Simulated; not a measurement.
## Quasiparticle gap of MoSO (2H monolayer (Janus))

How far does one-shot GW move the HSE06 gap of MoSO (2H monolayer (Janus))?

Main program and level: unnamed code; HSE06, then G0W0 on it, plane waves, PAW.

### 1. The starting structure

The cell holds 3 atoms: 1 Mo, 1 O and 1 S. Cell: a = 3.000 Å, b = 3.000 Å, c = 28.800 Å, α = 90.0°, β = 90.0°, γ = 120.0°. Vacuum lies along c.

Coordinates:

```cif
data_structure
_symmetry_space_group_name_H-M 'P 1'
_symmetry_Int_Tables_number 1
_cell_length_a 3.0000
_cell_length_b 3.0000
_cell_length_c 28.8000
_cell_angle_alpha 90.000
_cell_angle_beta 90.000
_cell_angle_gamma 120.000
_cell_volume 224.48
loop_
_atom_site_label
_atom_site_type_symbol
_atom_site_fract_x
_atom_site_fract_y
_atom_site_fract_z
_atom_site_occupancy
Mo1 Mo 0.33333 0.66667 0.50833 1
O2 O 0.66667 0.33333 0.54822 1
S3 S 0.66667 0.33333 0.45178 1
```

The structure was relaxed with PBE. The runs that relaxed it are not among those shown. The Coulomb interaction is cut off across the vacuum.

The logs state that the PAW files were generated under PBE.

### 2. The starting point: HSE06

HSE06 mixes in a quarter of exact exchange at short range.

This step: DFT, HSE06, plane waves, PAW; PAW set soft_1.

The input, input.yaml:

```yaml
crystal:
  lattice:
    - [3.0000149636, 0.0, 0.0]
    - [-1.5000074818, 2.5980891702, 0.0]
    - [0.0, 0.0, 28.8]
  atoms:
    - { symbol: Mo, position: [0.3333333333, 0.6666666667, 0.5083329186] }
    - { symbol: O, position: [0.6666666667, 0.3333333333, 0.5482210235] }
    - { symbol: S, position: [0.6666666667, 0.3333333333, 0.4517789765] }
  periodic: [true, true, false]
kpoints:
  mp_grid: { grid: [6, 6, 1] }
  band_path:
    path: [[0.0, 0.0, 0.0], [0.5, 0.0, 0.0], [0.3333333333, 0.3333333333, 0.0]]
    npoints: 1
hamiltonian:
  xc: hse06
  pseudopotentials: { kind: paw, paw: { folder: soft_1 } }
scf:
  occupations: { method: fixed }
  n_extra_bands: 5
  convergence: { dr2_threshold: 1.0e-10 }
output:
  eigenvalues: true
```

Command:

```console
> dft run input.yaml --threads 4 --pin off --max-ram 17510MiB --backend cpu --events-out ev --progress --plain --runs-dir out
```

Numbers of over 12 decimals in the logs are rounded to 6 here.

Output:

```text
scf.n_extra_bands = 5 over 13 filled bands (N_el = 26.0): the run solves 18 bands
Engine: dft, aarch64-unknown-linux-gnu
Pseudopotentials: kind: paw
Pseudopotential: Mo, paw, valence charge 14, recommended cutoff 420 eV (normal), soft_1/Mo.paw
Pseudopotential: O, paw, valence charge 6, recommended cutoff 420 eV (normal), soft_1/O.paw
Pseudopotential: S, paw, valence charge 6, recommended cutoff 420 eV (normal), soft_1/S.paw
Functional definition: HSE06
  parameter a = 0.25
  parameter omega = 0.11/bohr
  exchange = pbe_x - a*pbe_x_sr(omega) + a*exact_x_sr(omega)
  correlation = pbe_c
davidson cushion auto → on  (no smearing: the cushion is to keep the highest requested band from converging to the state above it; pin scf.eigensolver.cushion to override)
Crystal: 3 atoms, lattice volume = 224.476 Å³
Basis set: ecut = 420 eV, 4249 PW (Γ)
Bands: 18, of which v1, the nominal top of the filled ones, is band 13 counted from 1 (12 counted from 0)
Symmetry: 6 space group operations
Space group: P3m1 (ITA 156), of the structure as read, at distance tolerance 6.1e-5 Å
k-points: 7 of 36 (time reversal used)
Non-local potential: Mo, projectors of the file, l = 0: 3, l = 1: 2, l = 2: 2, l = 3: 1
Non-local potential: O, projectors of the file, l = 0: 2, l = 1: 2, l = 2: 1
Non-local potential: S, projectors of the file, l = 0: 2, l = 1: 2, l = 2: 1
PAW form: soft (Blöchl's): semilocal exchange-correlation on the pseudo side does not see the compensation charge
PAW frozen core: Mo, regenerated for the run's functional, and the local potential with it (the file was generated under x = pbe(κ = 0.804, μ = 0.219515), c = pbe(β = 0.066725))
PAW frozen core: O, regenerated for the run's functional, and the local potential with it (the file was generated under x = pbe(κ = 0.804, μ = 0.219515), c = pbe(β = 0.066725))
PAW frozen core: S, regenerated for the run's functional, and the local potential with it (the file was generated under x = pbe(κ = 0.804, μ = 0.219515), c = pbe(β = 0.066725))
PAW one-centre angular grid: Mo, 590 points (default); XC on 64 Gauss nodes
PAW one-centre angular grid: O, 110 points (default); XC on 96 Gauss nodes
PAW one-centre angular grid: S, 110 points (default); XC on 64 Gauss nodes
Initial density: superposition of atomic densities (neutral atoms: chi_scale 0, normalization atom)
Initial wavefunctions: pseudopotential atomic-orbital guess
Functional: x = pbe(κ = 0.804, μ = 0.219515), c = pbe(β = 0.066725), warm-up for x = pbe(κ = 0.804, μ = 0.219515) + 0.25 (exact − pbe) at short range (hse, ω = 0.207870 Å⁻¹), c = pbe(β = 0.066725); HSE06 as pw.x's `hse` composes it (authors' and Libxc's form: `xc: wpbeh`)
iter 1 solved again at ethr=5.55e-2 eV; its pass at ethr=1.00e-1 eV (dr2=1.44e1 eV) is discarded
SCF iter   1: F=—  HF=-6430.264035 eV  |F-HF|=—  |Δ(HF+E_count)|=         —  Δρ=7.09e-2  dr2=1.43e1  ethr=5.55e-2  ⟨swp⟩=2.0  Hψ=672  notcnv=0
preconditioner: auto → none  [insulator: Δε(μ)=2.001 eV  Ē_g=11.705 eV  n_scr=16 (ndim 8)  ℏωp=10.5 eV  f_vac=0.774]
SCF iter   2: F=—  HF=-6433.589047 eV  |F-HF|=—  |Δ(HF+E_count)|=    3.33e0  Δρ=1.36e-1  dr2=6.93e1  ethr=5.52e-2  ⟨swp⟩=4.3  Hψ=381  notcnv=0  defer=2  recentre
SCF iter   3: F=—  HF=-6428.093602 eV  |F-HF|=—  |Δ(HF+E_count)|=    5.50e0  Δρ=3.51e-2  dr2=7.27e0  ethr=5.52e-2  ⟨swp⟩=3.6  Hψ=363  notcnv=0
SCF iter   4: F=—  HF=-6427.208836 eV  |F-HF|=—  |Δ(HF+E_count)|=   8.85e-1  Δρ=2.01e-2  dr2=1.21e0  ethr=2.80e-2  ⟨swp⟩=2.9  Hψ=286  notcnv=0  defer=4
iter 5 solved again at ethr=3.10e-4 eV; its pass at ethr=4.67e-3 eV (dr2=8.07e-2 eV) is discarded
SCF iter   5: F=—  HF=-6427.009169 eV  |F-HF|=—  |Δ(HF+E_count)|=   2.00e-1  Δρ=9.85e-3  dr2=8.00e-2  ethr=3.10e-4  ⟨swp⟩=3.7  Hψ=624  notcnv=0  defer=5
SCF iter   6: F=—  HF=-6426.997678 eV  |F-HF|=—  |Δ(HF+E_count)|=   1.15e-2  Δρ=2.30e-3  dr2=2.46e-2  ethr=3.08e-4  ⟨swp⟩=3.6  Hψ=302  notcnv=0  defer=4
SCF iter   7: F=—  HF=-6426.995355 eV  |F-HF|=—  |Δ(HF+E_count)|=   2.32e-3  Δρ=4.75e-4  dr2=7.21e-4  ethr=9.46e-5  ⟨swp⟩=2.7  Hψ=285  notcnv=0  defer=3
SCF iter   8: F=—  HF=-6426.995352 eV  |F-HF|=—  |Δ(HF+E_count)|=   2.43e-6  Δρ=2.61e-4  dr2=2.02e-4  ethr=2.77e-6  ⟨swp⟩=5.0  Hψ=407  notcnv=0  defer=3
[...]
SCF 1 stopped early in 9 iterations: F = -6426.995318 eV  dr2 = 5.49e-6
  greatest PAW one-centre occupation: 0.999 electrons in one spin orbital (limit 2), on the Mo atom at site 0 (counted from 0), in its partial waves of l = 0
Initial density: handed on by an earlier stage of this run
Initial wavefunctions: those handed on with the density
Functional: x = pbe(κ = 0.804, μ = 0.219515) + 0.25 (exact − pbe) at short range (hse, ω = 0.207870 Å⁻¹), c = pbe(β = 0.066725); HSE06 as pw.x's `hse` composes it (authors' and Libxc's form: `xc: wpbeh`)
Exchange kernel: α = 0.2500, screened, ω = 0.2079 Å⁻¹, Wigner–Seitz truncation, v(0) = 1042.6733 eV·Å³, q-mesh 6×6×1, nearest image of the exchange supercell L = 18.00 Å, pair-density grid 15×15×135, without the augmentation charges, whose exchange is taken in its separable form by FFT convolution over the k-point mesh (sized by the pseudopotential files, 18×18×200 at the most), smooth part of the exact exchange by density-matrix convolution
Frozen-core exchange: fock
[...]
preconditioner: auto → none  [insulator: Δε(μ)=1.797 eV  Ē_g=11.834 eV  n_scr=16 (ndim 8)  ℏωp=10.5 eV  f_vac=0.785]
[...]
SCF iter   8: F=-6429.029117 eV  HF=-6429.029117 eV  |F-HF|=1.42e-7  |Δ(HF+E_count)|=   3.01e-6  Δρ=6.16e-6  dr2=7.92e-7  ethr=1.34e-8  ⟨swp⟩=3.3  Hψ=353  notcnv=0
SCF 2 stopped early in 8 iterations: F = -6429.029117 eV  dr2 = 7.92e-7
hybrid outer 1: dexx = +1.136e-2 eV, tail = 1.82e-5 eV
Exchange kernel: α = 0.2500, screened, ω = 0.2079 Å⁻¹, Wigner–Seitz truncation, v(0) = 1042.6733 eV·Å³, q-mesh 6×6×1, nearest image of the exchange supercell L = 18.00 Å, pair-density grid 15×15×135, without the augmentation charges, whose exchange is taken in its separable form by FFT convolution over the k-point mesh (sized by the pseudopotential files, 18×18×200 at the most), smooth part of the exact exchange by density-matrix convolution
Frozen-core exchange: fock
SCF iter   1: F=—  HF=-6429.029041 eV  |F-HF|=—  |Δ(HF+E_count)|=         —  Δρ=2.73e-5  dr2=1.20e-6  ethr=3.49e-7  ⟨swp⟩=4.1  Hψ=328  notcnv=0
preconditioner: auto → none  [insulator: Δε(μ)=1.635 eV  Ē_g=11.676 eV  n_scr=16 (ndim 8)  ℏωp=10.5 eV  f_vac=0.785]
iter 2 solved again at ethr=2.58e-10 eV; its pass at ethr=3.37e-9 eV (dr2=6.70e-8 eV) is discarded
SCF iter   2: F=—  HF=-6429.029041 eV  |F-HF|=—  |Δ(HF+E_count)|=   3.00e-8  Δρ=9.14e-6  dr2=1.54e-7  ethr=2.58e-10  ⟨swp⟩=2.7  Hψ=681  notcnv=0  defer=1
SCF iter   3: F=—  HF=-6429.029041 eV  |F-HF|=—  |Δ(HF+E_count)|=   4.47e-7  Δρ=5.84e-6  dr2=4.59e-8  ethr=2.58e-10  ⟨swp⟩=5.0  Hψ=410  notcnv=0  defer=6
SCF iter   4: F=—  HF=-6429.029041 eV  |F-HF|=—  |Δ(HF+E_count)|=   1.18e-8  Δρ=1.36e-6  dr2=9.43e-9  ethr=1.43e-10  ⟨swp⟩=3.4  Hψ=311  notcnv=0  defer=2
SCF iter   5: F=—  HF=-6429.029041 eV  |F-HF|=—  |Δ(HF+E_count)|=   2.72e-8  Δρ=1.72e-6  dr2=5.37e-9  ethr=1.01e-11  ⟨swp⟩=5.0  Hψ=411  notcnv=0  defer=6
SCF iter   6: F=—  HF=-6429.029041 eV  |F-HF|=—  |Δ(HF+E_count)|=  7.92e-10  Δρ=6.56e-7  dr2=6.32e-10  ethr=1.01e-11  ⟨swp⟩=4.0  Hψ=315  notcnv=0  defer=6
SCF iter   7: F=—  HF=-6429.029041 eV  |F-HF|=—  |Δ(HF+E_count)|=  1.91e-11  Δρ=1.87e-7  dr2=1.22e-10  ethr=2.26e-12  ⟨swp⟩=3.9  Hψ=380  notcnv=0  defer=6
SCF iter   8: F=-6429.029041 eV  HF=-6429.029041 eV  |F-HF|=2.82e-11  |Δ(HF+E_count)|=  2.64e-11  Δρ=8.68e-8  dr2=2.15e-11  ethr=1.00e-12  ⟨swp⟩=6.7  Hψ=314  notcnv=0
SCF 3 converged in 8 iterations: F = -6429.029041 eV  dr2 = 2.15e-11
hybrid outer 2: dexx = +7.093e-7 eV, tail = 7.82e-9 eV, Δε = 2.54e-3 eV (about 5.40e-5 eV left of the loop's levels)
NSCF: frozen V_eff on 3 k-points
hybrid SCF converged: 2 outer / 16 inner (+9 warm-up), last move |dexx| = 7.09e-7 eV, tail = 7.82e-9 eV
Stability not checked: this state was not tested for a lower state beside it, because the functional holds exact exchange (a hybrid, or Hartree-Fock), whose exchange loop this test does not read (fock_operator; see scf.lower_state_search)
Free energy (F): -6429.029041 eV
Frozen-core exchange: fock
Harris-Foulkes:  -6429.029041 eV  (|F-HF|=2.82e-11)
Internal energy: -6429.029041 eV  (E = F + TS)
E sigma→0 (E₀):  -6429.029041 eV
Fermi energy:    -6.381891 eV
--- Per-component energies (eV) ---
  E_band       = -663.233953
  E_kinetic    = 694.097948
  E_local      = -48293.032822  (includes V_loc(G=0)·N_el)
  E_nonlocal   = 229.539272
  E_hartree    = 23677.409048
  E_xc         = -270.208396
  E_vxc        = -313.692792  (∫ρ·V_xc dr)
  E_exx        = -72.013498  (= α·E_x^exact, valence–valence)
  E_paw        = -3976.775048  (= ΣΔE_a)
  E_vpaw       = -190.937707  (= ΣTr[D̂ρ^β])
  E_aug_tail   = 0.000808  (compensation charges beyond the density's cutoff)
  E_ewald      = 21582.512904
  E_core_change = -0.559257  (= ΣΔE_core)
  E_smearing   = -0.000000  (= −TS)
  E_closure    = -0.000000  (closes the sum)
  Σ components = -6429.029041   (vs F -6429.029041, Δ=9.09e-13)
--- Band table (eV; the first three rows and the last of 7) ---
  k-point 0: bands = [... 9 lower, -10.0595, -8.8000, -8.8000, -6.3819, -3.5037, -3.5037, -2.9191, -2.9191, ... 1 higher]
  k-point 1: bands = [... 9 lower, -10.4577, -9.2507, -9.1256, -7.0097, -3.8429, -3.5900, -3.1922, -2.4420, ... 1 higher]
  k-point 2: bands = [... 9 lower, -11.6929, -9.5528, -9.0595, -7.9454, -3.9094, -3.7204, -2.5046, -1.5743, ... 1 higher]
  k-point 6: bands = [... 9 lower, -11.8374, -10.7200, -9.8839, -7.4432, -4.7471, -2.7135, -2.1563, -1.3250, ... 1 higher]
  the weakly bound empty levels are not read free of the cell's end (exact_exchange)
```

Run time: 32 s. Hardware: 4 threads of Arm Neoverse V2, shared host; peak memory 2.5 GiB; 1.8 min of CPU time.

The column dr2 measures how far the density is from self-consistency, as an energy; F and HF (Harris–Foulkes) agree once it is small.

This step gave:

- gap: 1.635 eV
- valence top at: Γ
- conduction bottom at: K
- least direct gap: 2.696 eV
- cell height: 28.80 Å
- thickness between outer atoms: 2.778 Å
- ionisation potential (top face): 7.419 eV
- electron affinity (top face): 5.784 eV
- exact-exchange fraction: 0.25

Over mesh and listed points the gap is 1.635 eV, from k = Γ to k = (0.333, 0.333, 0.000). The least direct gap found is 2.696 eV, at k = (0.333, 0.333, 0.000). The program's warnings for this run: metallic iterate.

[end of part 1 of 2]

[Paths, hosts, dates, memory and timing lines, banners, echoed tables and standing remarks are left out of the program output.]

[Logs are printed without paths, hosts, clocks, repeated set-up lines and the standing remarks that a program may print on its own settings, such as how far it seeks lower states.]

[Runs of the session that timed out or met a known fault of the program may be left out.]

[Cells called generated may have been cut or substituted from an entry of the Crystallography Open Database or the Materials Project.]

[Hosts, paths, dates, database ids (printed as entryN), source tags and the programs' standing remarks are cut or masked in the printed files.]
